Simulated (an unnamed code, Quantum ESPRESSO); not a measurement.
# Tuning the work function of W(110), part 8 of 9

Aim: how a monolayer of each of several elements shifts the work function of W(110).

Quantum ESPRESSO 7.5; plane-wave DFT, PBE, GBRV ultrasoft pseudopotentials; geometry by the unnamed code with PAW datasets.

So far. Step 11 (Relaxation with the unnamed code, Sn overlayer): The relaxation lowers the energy by 2 meV an atom. Held were the atoms numbered 1, 2 and 3; the forces quoted are those on the free ones. Step 12 (Ground state, Sn overlayer): More iterations help only where the error still falls; otherwise the mixing, the start or the set-up has to change.

### 13. Relaxation with the unnamed code, Pb overlayer

Level of this step: plane-wave DFT, PBE, unnamed-code PAW (unnamed code).

System of this step: W(110), 5 layers, one monolayer of Pb on longbridge sites. The cell holds 6 atoms: 5 W and 1 Pb. Cell: a = 2.737 Å, b = 2.737 Å, c = 27.938 Å, α = 90.0°, β = 90.0°, γ = 70.5°. It derives from W. Vacuum lies along c.

Input file input.yaml:

```yaml
crystal:
  lattice:
    - [2.2344574285, -1.58, 0.0]
    - [2.2344574285, 1.58, 0.0]
    - [0.0, 0.0, 27.9378297142]
  atoms:
    - { symbol: W, position: [0.0, 0.0, 0.2970882164] }
    - { symbol: W, position: [0.5, 0.5, 0.3770678516] }
    - { symbol: W, position: [0.0, 0.0, 0.4570474868] }
    - { symbol: W, position: [0.5, 0.5, 0.537027122] }
    - { symbol: W, position: [0.0, 0.0, 0.6170067572] }
    - { symbol: Pb, position: [0.5, 0.5, 0.7116404793] }
kpoints:
  mp_grid: { grid: [10, 10, 1] }
hamiltonian:
  xc: pbe
scf:
  occupations: { method: fermi_dirac, width: 0.1 }
  convergence: { dr2_threshold: 1.0e-08 }
efield:
  axis: 3
  dipole_correction: true
  ramp_position: 0.97
  ramp_width: 0.04
relax:
  f_tol: 0.01
  constraints: [{ sites: [0, 1, 2] }]
output:
  write_potential: true
  write_density: true
  volumetric_format: npy
```

On the command line:

```sh
$ dft run input.yaml --threads 4 --pin off --max-ram 8192MiB --backend cpu --events-out ev --progress --plain --runs-dir out
```

Numbers of over 12 decimals in the logs are rounded to 6 here.

What it wrote:

```text
[...]
Crystal: 6 atoms, lattice volume = 197.266 Å³
Basis set: ecut = 420 eV, 3911 PW (Γ), exchange–correlation on 40×40×384 points (8 copies of the dense FFT grid, shifted against one another)
Bands: 51, of which v1, the nominal top of the filled ones, is band 42 counted from 1 (41 counted from 0)
Symmetry: 4 space group operations
[...]
F+E_penalty+E_count = -63827.01907740 eV   max|allowed force component| = 8.125e-4 eV/Å
  atoms:
    - { symbol: W, position: [0.0, 0.0, 0.2970882164] }
    - { symbol: W, position: [0.5, 0.5, 0.3770678516] }
    - { symbol: W, position: [0.0, 0.0, 0.457047] }
    - { symbol: W, position: [0.5, 0.5, 0.537912] }
    - { symbol: W, position: [0, 0, 0.618355] }
    - { symbol: Pb, position: [0.5, 0.5, 0.712627] }
[key lines of the parts left out:]
SCF converged after 5 iterations
Free energy (F): -63827.019077 eV
Fermi energy:    8.963572 eV
Dipole field:    D = 0.057392 V/Å  (p = 0.062566 e·Å, saw-weighted, corrected)
Work function:   Φ+ = 3.3153 eV   Φ− = 4.9188 eV
```

Run time: 30 s. Hardware: 4 threads of Arm Neoverse V1, shared host; peak memory 0.64 GiB.

Step by step:

```csv
step,energy less that of the first step (eV),largest force component (eV/Å)
1,0.0000,0.1530
2,0.0356,0.6706
3,-0.0038,0.0100
4,-0.0038,0.0008
```

Relaxation step 2 was tried and not accepted.

The atoms that moved most (Å):

```csv
atom,dx,dy,dz,length
W5,0.000,0.000,0.038,0.038
Pb6,0.000,0.000,0.028,0.028
W4,0.000,0.000,0.025,0.025
```

The relaxed structure:

```cif
data_structure
_symmetry_space_group_name_H-M 'P 1'
_symmetry_Int_Tables_number 1
_cell_length_a 2.7366
_cell_length_b 2.7366
_cell_length_c 27.9378
_cell_angle_alpha 90.000
_cell_angle_beta 90.000
_cell_angle_gamma 70.529
_cell_volume 197.27
loop_
_atom_site_label
_atom_site_type_symbol
_atom_site_fract_x
_atom_site_fract_y
_atom_site_fract_z
_atom_site_occupancy
W1 W 0.00000 0.00000 0.29709 1
W2 W 0.50000 0.50000 0.37707 1
W3 W 0.00000 0.00000 0.45705 1
W4 W 0.50000 0.50000 0.53791 1
W5 W 0.00000 0.00000 0.61835 1
Pb6 Pb 0.50000 0.50000 0.71263 1
```

 Held were the atoms numbered 1, 2 and 3; the forces quoted are those on the free ones.

Numbers from this step:

- free energy: -63827.0191 eV
- energy at zero smearing: -63826.9606 eV
- smearing term TS: 0.1170 eV
- Fermi energy: 8.964 eV
- work function of the upper face: 3.315 eV
- work function of the lower face: 4.919 eV
- dipole along the normal: 0.06257 e·Å

### 14. SCF with pw.x, Pb overlayer

Level of this step: plane-wave DFT, PBE, GBRV ultrasoft pseudopotentials (Quantum ESPRESSO 7.5).

Input file Pb.esm.in:

```
&control
  prefix = 'Pb.esm'
  outdir = './out'
  pseudo_dir = './pseudo'
  calculation = 'scf'
  tprnfor = .true.
/
&system
  ibrav = 0
  nat = 6
  ntyp = 2
  ecutwfc = 40
  ecutrho = 200
  occupations = 'smearing'
  smearing = 'mv'
  degauss = 0.02
  assume_isolated = 'esm'
  esm_bc = 'bc1'
/
&electrons
  conv_thr = 1e-07
  mixing_beta = 0.4
  electron_maxstep = 120
  mixing_mode = 'local-TF'
/
ATOMIC_SPECIES
  W   183.8400  w_pbe_v1.2.uspp.F.UPF
  Pb  207.2000  pb_pbe_v1.uspp.F.UPF
CELL_PARAMETERS angstrom
  2.23445742850000 -1.58000000000000 0.00000000000000
  2.23445742850000 1.58000000000000 0.00000000000000
  0.00000000000000 0.00000000000000 27.93782971420000
ATOMIC_POSITIONS crystal
  W   0.000000000000 0.000000000000 -0.207769517142
  W   0.500000000000 0.500000000000 -0.127789881942
  W   0.000000000000 0.000000000000 -0.047810246742
  W   0.500000000000 0.500000000000 0.033054619071
  W   -0.000000000000 -0.000000000000 0.113497201222
  Pb  0.500000000000 0.500000000000 0.207769517142
K_POINTS automatic
  10 10 1 0 0 0
```

On the command line:

```sh
$ OMP_NUM_THREADS=1 mpirun -n 4 pw.x -nk 4 -in Pb.esm.in > Pb.esm.out
```

What it wrote:

```text
[banner, memory and clock lines left out]
Program PWSCF v.7.5 starts

          URL

     Message from routine setup:
     using ibrav=0 with symmetry is DISCOURAGED, use correct ibrav instead

     G-vector sticks info

     bravais-lattice index     =            0
     lattice parameter (alat)  =       5.1715  a.u.
     unit-cell volume          =    1331.2157 (a.u.)^3
     number of atoms/cell      =            6
     number of atomic types    =            2
     number of electrons       =        84.00
     number of Kohn-Sham states=           50
     kinetic-energy cutoff     =      40.0000  Ry
     charge density cutoff     =     200.0000  Ry
     scf convergence threshold =      1.0E-07
     mixing beta               =       0.4000
     number of iterations used =            8  local-TF  mixing
     Exchange-correlation= SLA  PW   PBE  PBE
                           (   1   4   3   4   0   0   0)

     Effective Screening Medium Method
     Boundary Conditions: Vacuum-Slab-Vacuum
     total charge in unit cell        =   0.0000
     grid points for fit at edges     =        4

     celldm(1)=   5.171501  celldm(2)=   0.000000  celldm(3)=   0.000000
     celldm(4)=   0.000000  celldm(5)=   0.000000  celldm(6)=   0.000000

     crystal axes: (cart. coord. in units of alat)
               a(1) = (   0.816497  -0.577350   0.000000 )
               a(2) = (   0.816497   0.577350   0.000000 )
               a(3) = (   0.000000   0.000000  10.208806 )

     reciprocal axes: (cart. coord. in units 2 pi/alat)
               b(1) = (  0.612372 -0.866025  0.000000 )
               b(2) = (  0.612372  0.866025 -0.000000 )
               b(3) = ( -0.000000  0.000000  0.097955 )

     PseudoPot. # 1 for W  read from file:
     ./pseudo/w_pbe_v1.2.uspp.F.UPF
     Pseudo is Ultrasoft + core correction, Zval = 14.0
     Generated by new atomic code, or converted to UPF format
     Using radial grid of  923 points,  8 beta functions with:
                l(1) =   0
                l(2) =   0
                l(3) =   0
                l(4) =   1
                l(5) =   1
                l(6) =   2
                l(7) =   2
                l(8) =   3
     Q(r) pseudized with  6 coefficients,  rinner =    1.350   1.350   1.350
                                                       1.350   1.350   1.350
                                                       1.350

     PseudoPot. # 2 for Pb read from file:
     ./pseudo/pb_pbe_v1.uspp.F.UPF
     Pseudo is Ultrasoft + core correction, Zval = 14.0
     Generated by new atomic code, or converted to UPF format
     Using radial grid of  899 points,  6 beta functions with:
                l(1) =   0
                l(2) =   0
                l(3) =   1
                l(4) =   1
                l(5) =   2
                l(6) =   2
     Q(r) pseudized with  6 coefficients,  rinner =    1.000   1.000   1.000
                                                       1.000   1.000

     atomic species   valence    mass     pseudopotential
     W                14.00   183.84000     W ( 1.00)
     Pb               14.00   207.20000     Pb( 1.00)

      4 Sym. Ops. (no inversion) found

   Cartesian axes

     site n.     atom                  positions (alat units)
         1        W      tau(   1) = (   0.0000000   0.0000000  -2.1210787  )
         2        W      tau(   2) = (   0.8164966   0.0000000  -1.3045821  )
         3        W      tau(   3) = (   0.0000000   0.0000000  -0.4880855  )
         4        W      tau(   4) = (   0.8164966   0.0000000   0.3374482  )
         5        W      tau(   5) = (   0.0000000   0.0000000   1.1586709  )
         6        Pb     tau(   6) = (   0.8164966   0.0000000   2.1210787  )

     number of k points=    31  Marzari-Vanderbilt smearing, width (Ry)=  0.0200
                       cart. coord. in units 2pi/alat
        k(    1) = (   0.0000000   0.0000000   0.0000000), wk =   0.0200000
        k(    2) = (   0.0612372   0.0866025   0.0000000), wk =   0.0800000
        k(    3) = (   0.1224745   0.1732051   0.0000000), wk =   0.0800000
        k(    4) = (   0.1837117   0.2598076   0.0000000), wk =   0.0800000
        k(    5) = (   0.2449490   0.3464102   0.0000000), wk =   0.0800000
        k(    6) = (  -0.3061862  -0.4330127   0.0000000), wk =   0.0400000
        k(    7) = (   0.1224745   0.0000000   0.0000000), wk =   0.0400000
        k(    8) = (   0.1837117   0.0866025   0.0000000), wk =   0.0800000
        k(    9) = (   0.2449490   0.1732051   0.0000000), wk =   0.0800000
        k(   10) = (   0.3061862   0.2598076   0.0000000), wk =   0.0800000
        k(   11) = (  -0.2449490  -0.5196152   0.0000000), wk =   0.0800000
        k(   12) = (  -0.1837117  -0.4330127   0.0000000), wk =   0.0800000
        k(   13) = (  -0.1224745  -0.3464102   0.0000000), wk =   0.0800000
        k(   14) = (  -0.0612372  -0.2598076   0.0000000), wk =   0.0800000
        k(   15) = (   0.0000000  -0.1732051   0.0000000), wk =   0.0400000
        k(   16) = (   0.2449490   0.0000000   0.0000000), wk =   0.0400000
        k(   17) = (   0.3061862   0.0866025   0.0000000), wk =   0.0800000
        k(   18) = (   0.3674235   0.1732051   0.0000000), wk =   0.0800000
        k(   19) = (  -0.1837117  -0.6062178   0.0000000), wk =   0.0800000
        k(   20) = (  -0.1224745  -0.5196152   0.0000000), wk =   0.0800000
        k(   21) = (  -0.0612372  -0.4330127   0.0000000), wk =   0.0800000
        k(   22) = (   0.0000000  -0.3464102   0.0000000), wk =   0.0400000
        k(   23) = (   0.3674235  -0.0000000   0.0000000), wk =   0.0400000
        k(   24) = (   0.4286607   0.0866025   0.0000000), wk =   0.0800000
        k(   25) = (  -0.1224745  -0.6928203   0.0000000), wk =   0.0800000
        k(   26) = (  -0.0612372  -0.6062178   0.0000000), wk =   0.0800000
        k(   27) = (  -0.0000000  -0.5196152   0.0000000), wk =   0.0400000
        k(   28) = (   0.4898979   0.0000000   0.0000000), wk =   0.0400000
        k(   29) = (  -0.0612372  -0.7794229   0.0000000), wk =   0.0800000
        k(   30) = (   0.0000000  -0.6928203   0.0000000), wk =   0.0400000
        k(   31) = (  -0.6123724   0.0000000   0.0000000), wk =   0.0200000

     Dense  grid:    63671 G-vectors     FFT dimensions: (  24,  24, 240)

     Smooth grid:    45477 G-vectors     FFT dimensions: (  24,  24, 216)

     Check: negative core charge=   -0.000002

     Initial potential from superposition of free atoms

     starting charge      83.4959, renormalised to      84.0000

     negative rho (up, down):  3.376E-01 0.000E+00
[...]
-42.8521 -42.7589 -42.5851 -42.5282 -42.5244 -42.4869 -42.3864 -42.2977
   -42.2562 -42.1728 -42.1442 -42.0663 -22.4713 -22.0441 -21.6378 -21.5927
   -21.2687 -11.6506  -9.2358  -9.1819  -8.8588  -8.4844  -8.1491  -7.5913
    -7.5611  -7.4613  -7.3003  -6.7820  -6.5323  -6.2361  -6.0258  -5.7402
    -5.3254  -4.7016  -4.1953  -3.9745  -3.1200  -2.1934  -2.1105  -1.6993
    -1.3315  -1.0922

          k =-0.0612-0.4330 0.0000 (  5715 PWs)   bands (ev):

   -78.3202 -78.2991 -78.2780 -78.1702 -78.1097 -43.0167 -42.9783 -42.8711
   -42.7459 -42.6417 -42.5651 -42.5176 -42.4691 -42.4506 -42.3555 -42.2947
   -42.2539 -42.1681 -42.1536 -42.0783 -22.4265 -21.8914 -21.7419 -21.6131
   -21.4379 -13.5774  -9.4242  -9.2329  -8.7479  -8.0384  -7.6021  -7.4890
    -7.3709  -7.0944  -6.8744  -6.6692  -6.2783  -6.2270  -6.0216  -5.7898
    -5.4564  -5.0621  -4.4945  -3.8450  -2.8475  -2.7054  -2.1643  -1.8129
    -1.2675  -1.0751

          k = 0.0000-0.3464 0.0000 (  5712 PWs)   bands (ev):

   -78.3447 -78.3232 -78.2895 -78.1882 -78.1278 -42.9400 -42.9268 -42.7821
   -42.7263 -42.4582 -42.4518 -42.4114 -42.4086 -42.3410 -42.2934 -42.2197
   -42.1958 -42.1236 -42.0758 -42.0727 -22.5102 -22.0581 -21.7343 -21.5497
   -21.3942 -15.1874 -10.4114  -9.7917  -8.8545  -7.8286  -7.5847  -7.5017
    -7.4248  -7.2415  -7.0734  -7.0184  -6.6340  -6.5385  -6.1509  -5.7072
    -5.6260  -4.9070  -4.4417  -3.7470  -3.2434  -2.5887  -2.1281  -1.6688
    -1.6594  -1.1006

          k = 0.3674-0.0000 0.0000 (  5626 PWs)   bands (ev):

   -78.3319 -78.3012 -78.2455 -78.1553 -78.0966 -42.9291 -42.8604 -42.8075
   -42.7838 -42.6806 -42.6152 -42.5648 -42.5627 -42.4289 -42.4158 -42.3882
   -42.2570 -42.1890 -42.1663 -42.0287 -22.3815 -21.8917 -21.6280 -21.6044
   -21.5754 -14.8526 -10.5046  -9.6090  -8.9598  -8.7734  -8.6352  -8.2895
    -7.7114  -7.1947  -6.6844  -6.5754  -5.8353  -5.6689  -4.9266  -4.3500
    -4.3140  -3.9778  -3.7719  -3.7178  -3.3501  -2.9991  -2.9603  -2.5039
    -1.9666  -1.8115

          k = 0.4287 0.0866 0.0000 (  5698 PWs)   bands (ev):

   -78.3127 -78.2842 -78.2325 -78.1406 -78.0818 -43.0316 -42.9816 -42.9222
   -42.8700 -42.7594 -42.6763 -42.6542 -42.5887 -42.5481 -42.4465 -42.3855
   -42.3031 -42.2138 -42.1688 -42.0417 -22.4925 -22.0248 -21.6435 -21.6114
   -21.1639 -13.4771  -9.9674  -9.1592  -9.0327  -9.0177  -8.6857  -8.4026
    -7.8961  -7.4624  -7.0813  -6.8709  -5.8932  -5.4403  -4.9072  -4.4754
    -4.1978  -3.7758  -3.6130  -3.4792  -3.2190  -2.6704  -2.2990  -2.0610
    -1.4614  -1.1416

          k =-0.1225-0.6928 0.0000 (  5704 PWs)   bands (ev):

   -78.2985 -78.2738 -78.2301 -78.1344 -78.0751 -43.1059 -43.0677 -43.0176
   -42.8827 -42.8010 -42.7037 -42.6818 -42.6479 -42.5609 -42.4910 -42.3880
   -42.2900 -42.2565 -42.1478 -42.0852 -22.4468 -22.0813 -21.6950 -21.6038
   -21.0553 -11.5953  -9.2481  -9.0948  -8.9156  -8.6211  -8.5458  -8.2596
    -7.6830  -7.4565  -7.3406  -7.2097  -6.5733  -6.1192  -5.5068  -4.8854
    -4.3498  -4.1050  -3.7222  -3.5492  -3.0355  -2.8921  -2.4142  -2.1924
    -1.8966  -1.1529

          k =-0.0612-0.6062 0.0000 (  5693 PWs)   bands (ev):

   -78.2945 -78.2731 -78.2405 -78.1390 -78.0792 -43.0420 -43.0219 -42.9917
   -42.8571 -42.7969 -42.7345 -42.6998 -42.6425 -42.5729 -42.4929 -42.4103
   -42.3066 -42.2385 -42.1612 -42.1378 -22.2602 -22.0163 -21.7661 -21.6241
   -21.2569 -10.4637  -8.7510  -8.6758  -8.5104  -8.3495  -8.1965  -8.1302
    -7.7381  -7.3391  -7.2516  -7.1127  -6.8550  -6.4294  -6.1113  -5.3675
    -5.0437  -4.3480  -4.0072  -3.6371  -3.3422  -2.6814  -2.0636  -1.7727
    -1.6514  -1.1295

          k =-0.0000-0.5196 0.0000 (  5696 PWs)   bands (ev):

   -78.3026 -78.2815 -78.2603 -78.1527 -78.0924 -42.9850 -42.9496 -42.8376
   -42.8298 -42.7672 -42.6983 -42.6551 -42.5444 -42.5360 -42.4353 -42.4048
   -42.2956 -42.2575 -42.1771 -42.1471 -22.0054 -21.8965 -21.8393 -21.8361
   -21.4403 -11.9468  -8.6685  -8.5273  -8.3921  -7.9951  -7.9716  -7.6558
    -7.3533  -7.2327  -6.8058  -6.7244  -6.4774  -6.0719  -6.0055  -5.6697
    -5.3391  -4.7795  -4.6507  -3.7920  -3.3994  -2.6386  -2.1285  -1.7559
    -1.4940  -1.1559

          k = 0.4899 0.0000 0.0000 (  5676 PWs)   bands (ev):

   -78.2991 -78.2703 -78.2179 -78.1264 -78.0678 -43.1584 -43.0693 -42.9325
   -42.8440 -42.7995 -42.7984 -42.6777 -42.6764 -42.6338 -42.4980 -42.3929
   -42.3639 -42.2733 -42.1745 -42.0257 -22.6795 -22.1064 -21.6941 -21.3251
   -20.9762 -12.3339 -10.1181  -9.5544  -9.4537  -9.2956  -8.9162  -8.7377
    -8.3772  -7.4873  -7.1792  -6.2003  -6.1057  -4.9801  -4.6118  -4.4920
    -3.9364  -3.3366  -3.1913  -2.6495  -2.5223  -2.4244  -1.4997  -1.1850
    -0.7336  -0.6025

          k =-0.0612-0.7794 0.0000 (  5716 PWs)   bands (ev):

   -78.2899 -78.2627 -78.2135 -78.1206 -78.0619 -43.2138 -43.1208 -42.9838
   -42.8773 -42.8390 -42.8053 -42.7236 -42.7126 -42.6353 -42.5244 -42.4279
   -42.3478 -42.3013 -42.1611 -42.0421 -22.6903 -22.1444 -21.7321 -21.2795
   -20.8808 -10.7002  -9.8910  -9.5697  -9.5465  -9.1684  -8.9148  -8.6806
    -8.3652  -7.5341  -7.3607  -6.8281  -6.5728  -5.6461  -5.1770  -4.3741
    -3.8212  -3.1761  -3.1685  -2.7000  -2.6636  -2.2864  -1.6660  -1.2021
    -0.8259  -0.4632

          k = 0.0000-0.6928 0.0000 (  5720 PWs)   bands (ev):

   -78.2882 -78.2642 -78.2217 -78.1254 -78.0662 -43.1500 -43.0575 -42.9162
   -42.9117 -42.8741 -42.8032 -42.7126 -42.7043 -42.6689 -42.5286 -42.4583
   -42.3449 -42.2696 -42.1504 -42.0930 -22.5141 -22.0891 -21.7821 -21.2891
   -21.1236  -9.5998  -9.3003  -9.2540  -9.0946  -8.6591  -8.6148  -8.2183
    -7.9438  -7.7426  -7.5555  -7.0909  -7.0621  -6.0480  -5.8096  -5.4812
    -4.3433  -3.7133  -3.4902  -2.9896  -2.2709  -2.0358  -1.8371  -1.4396
    -1.0945  -0.9016

          k =-0.6124 0.0000 0.0000 (  5686 PWs)   bands (ev):

   -78.2865 -78.2584 -78.2073 -78.1153 -78.0568 -43.2688 -43.1687 -43.0171
   -42.9015 -42.8441 -42.7927 -42.7693 -42.7207 -42.6174 -42.5392 -42.4043
   -42.3792 -42.3137 -42.1682 -42.0242 -22.7915 -22.1845 -21.7286 -21.2208
   -20.7292 -10.2283  -9.8534  -9.8011  -9.6589  -9.3810  -9.2789  -8.7356
    -8.5551  -8.2167  -7.3570  -7.3035  -6.2699  -5.6281  -4.6241  -3.9573
    -3.6394  -3.3524  -2.7949  -2.7274  -2.5398  -2.3883  -1.1598  -0.9122
     0.0503   0.5834

     the Fermi energy is    -4.1248 ev

!    total energy              =    -959.58295734 Ry
     estimated scf accuracy    <       0.00000007 Ry
     smearing contrib. (-TS)   =      -0.00156471 Ry
     internal energy E=F+TS    =    -959.58139262 Ry

     The total energy is F=E-TS. E is the sum of the following terms:
     one-electron contribution =   30239.77108142 Ry
     hartree contribution      =  -15143.69228965 Ry
     xc contribution           =    -269.75118871 Ry
     ewald contribution        =  -15785.90899568 Ry

     convergence has been achieved in  38 iterations

     negative rho (up, down):  3.530E-01 0.000E+00

     Forces acting on atoms (cartesian axes, Ry/au):

     atom    1 type  1   force =     0.00000000    0.00000000    0.01325848
     atom    2 type  1   force =     0.00000000    0.00000000   -0.02737731
     atom    3 type  1   force =     0.00000000    0.00000000    0.01443898
     atom    4 type  1   force =     0.00000000    0.00000000   -0.00063517
     atom    5 type  1   force =     0.00000000    0.00000000    0.00200877
     atom    6 type  2   force =     0.00000000    0.00000000   -0.00070102

     Total force =     0.033745     Total SCF correction =     0.002301

     XML data file, charge density, pseudopotentials, collected wavefunctions

Note: The following floating-point exceptions are signalling: IEEE_DIVIDE_BY_ZERO IEEE_UNDERFLOW_FLAG
Note: The following floating-point exceptions are signalling: IEEE_DIVIDE_BY_ZERO IEEE_UNDERFLOW_FLAG
Note: The following floating-point exceptions are signalling: IEEE_DIVIDE_BY_ZERO IEEE_UNDERFLOW_FLAG
Note: The following floating-point exceptions are signalling: IEEE_DIVIDE_BY_ZERO IEEE_UNDERFLOW_FLAG
```

This step gave:

| Property | Result |
| --- | --- |
| free energy | -13055.7912 eV |
| Fermi energy | -4.125 eV |
| vacuum line at the lower end of the cell, over the Fermi level | 4.924 eV |
| vacuum line at the upper end of the cell, over the Fermi level | 3.326 eV |

The potential energy, planar mean oscillates, so the rows of the table below give means over windows of 2.27 Å about each position, cut where the curve ends. Its maxima inside the range that stand out by 2 % of the span (Å: eV): -4.7: -2.85, -2.4: -3.00, -0.2: -2.70, 2.1: -2.72, 4.4: -0.826. Its minima: -5.8: -15.3, -3.6: -15.9, -1.3: -15.8, 0.9: -15.8, 3.1: -15.5, 5.8: -26.3.

Electrostatic potential energy of an electron; zero at the Fermi level. The potential energy, planar mean by z; means over each step:

z (Å), potential energy, planar mean (eV) and a bar from the least value:
```
   -12.84        4.9 ##############################
   -10.57        4.9 ##############################
    -8.30        4.4 #############################
    -6.03       -8.6 ########
    -3.76       -9.7 ######
    -1.49       -9.7 ######
     0.78       -9.6 #######
     3.05       -9.4 #######
     5.32      -13.7 
     7.59        0.7 #######################
     9.86        3.3 ###########################
    12.13        3.3 ###########################
```

The covered face stands at 3.33 eV against 4.84 eV when clean.

Inside the slab this potential holds the local part of the pseudopotentials, which can be repulsive at the nuclei; only its value in the vacuum has a meaning of its own.

[end of part 8 of 9]

[Logs are printed without paths, hosts, clocks, repeated set-up lines and the standing remarks that a program may print on its own settings, such as how far it seeks lower states.]

[Hosts, paths, dates, database ids (printed as entryN), source tags and the programs' standing remarks are cut or masked in the printed files.]

[Maps of the electrostatic potential energy from the unnamed code leave out the sawtooth potential of an applied field or a dipole correction, so their vacuum need not be flat; planar profiles and work functions include it.]
